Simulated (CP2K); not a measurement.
Consider acetic acid at its PBE geometry (Å).

```xyz
8

C    -0.9587   -0.1457    0.0144
C     0.4635    0.2992   -0.1911
O     1.3443   -0.4717    0.5304
O     0.8386    1.2192   -0.8974
H    -1.6299    0.4989   -0.5585
H    -1.0759   -1.1897   -0.3054
H    -1.2128   -0.1034    1.0816
H     2.2308   -0.1069    0.3260
```

Method: CP2K XAS_TDP, all-electron GAPW, PBEh(45%), aug-cc-pVDZ, TDA, GW2X-corrected core level, no relativity.

Predict the bright core excitations at the O K edge.

Leading lines: O3 536.21 eV and O4 532.45 eV. The leading line of an atom is its first one with 35 % of the strongest within 2.5 eV of its lowest line over the strength cut. Core ionisation energies at this level: O3 539.82 and O4 537.98 eV.

The first six lines of each atom with a strength over 0.0015:

| atom | energy (eV) | states | strength, one atom | above the computed threshold |
| --- | --- | --- | --- | --- |
| O3 (bonded to C and H) | 536.21 | 1 | 0.0155 |  |
|  | 536.68 | 1 | 0.0195 |  |
|  | 538.39 | 1 | 0.0072 |  |
|  | 539.07 | 1 | 0.0032 |  |
|  | 539.39 | 1 | 0.0070 |  |
|  | 539.68 | 1 | 0.0153 |  |
| O4 (bonded to C) | 532.45 | 1 | 0.0397 |  |
|  | 536.89 | 1 | 0.0034 |  |
|  | 537.49 | 2 | 0.0028 |  |
|  | 538.83 | 1 | 0.0035 | yes |
|  | 539.21 | 1 | 0.0060 | yes |
|  | 539.95 | 1 | 0.0026 | yes |

Lines are vertical, at one geometry, with no vibrational structure. GW2X ionisation energies and lines can be off by 1 to 2 eV either way, and a good line position may hide errors that cancel. These values hold no scalar relativity, about 0.4 eV for O 1s. Rydberg lines, and the discretised continuum above threshold, depend on the basis and the box.

Measured cost: 14 s on 2 threads of Arm Neoverse V2, shared host (CP2K, core-level spectrum, PBEh(45%), all-electron, C2H4O2, 8 atoms, basis aug-cc-pVDZ).

[Banner, clock and machine lines of the logs are left out without a mark of their own.]

[Logs are printed without paths, hosts, clocks, repeated set-up lines and the standing remarks that a program may print on its own settings, such as how far it seeks lower states.]

[Hosts, paths, dates, database ids (printed as entryN), source tags and the programs' standing remarks are cut or masked in the printed files.]
